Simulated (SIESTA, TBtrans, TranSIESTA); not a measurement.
## Na chain with one bond drawn out by 2.0 Å: current against bias, fitted and tested on a withheld row

System: Na chain with one bond drawn out by 2.0 Å, 10 Na in the cell. Cell as run: a = 9.000, b = 9.000, c = 35.000 Å, angles 90.0, 90.0, 90.0°, 10 atoms.

Method: LDA, numerical atomic orbitals (DZP), PseudoDojo norm-conserving files converted to PSML; open system by non-equilibrium Green functions (SIESTA 5.4.2, TranSIESTA 5.4.2 and TBtrans 5.4.2). The geometry stands as built, unrelaxed.

Current through one cell, both spins, from the zero-bias transmission.

The table, with one value held back:

```tsv
bias (V)	current (μA)
0	0.00
0.25	9.00
0.5	17.79
0.75	26.17
1	33.98
1.25	?
1.5	47.75
```

Choose a law, fit it, and give the withheld current (bias = 1.25 V).

**Law.** With a transmission fixed at zero bias and a window split evenly, the current is odd in the bias: the first term is the conductance and the next ones follow the change of the transmission across the window. In symbols, I = c1 V + c3 V³ + c5 V⁵, with current in μA.

**Fit.** Least squares on 5 rows gives c1 = 36.1657, c3 = -2.3893 and c5 = 0.20611.

```tsv
bias (V)	computed	fit	computed − fit
0.25	9.00	9.004	-0.004
0.5	17.79	17.791	-0.001
0.75	26.17	26.165	0.005
1	33.98	33.983	-0.003
1.5	47.75	47.750	0.000
```

In this fit the linear term is a conductance of 0.467 G₀ (G₀ = 77.48 μS).

**Prediction.** At bias = 1.25 V the law predicts 41.170 μA. The computed value is 41.14 μA, 0.030 below the prediction (0.1 % of it). The row lies between fitted rows, so this is an interpolation. The miss is 9.5 times the rms residual of the fit, 0.003.

Wall times in the study that this comes from, which may hold more runs than are used here (TBtrans, transmission, LDA, Na, 10 atoms, k-mesh 1×1×2, basis DZP, transverse mesh 1×1): 6 runs, 0.69 to 0.71 s each, on 4 MPI ranks of Arm Neoverse V2, shared host.

Each time is that of one step. Some steps read the files of earlier runs, which need not all be listed here.

[Logs are printed without paths, hosts, clocks, repeated set-up lines and the standing remarks that a program may print on its own settings, such as how far it seeks lower states.]

[Hosts, paths, dates, database ids (printed as entryN), source tags and the programs' standing remarks are cut or masked in the printed files.]
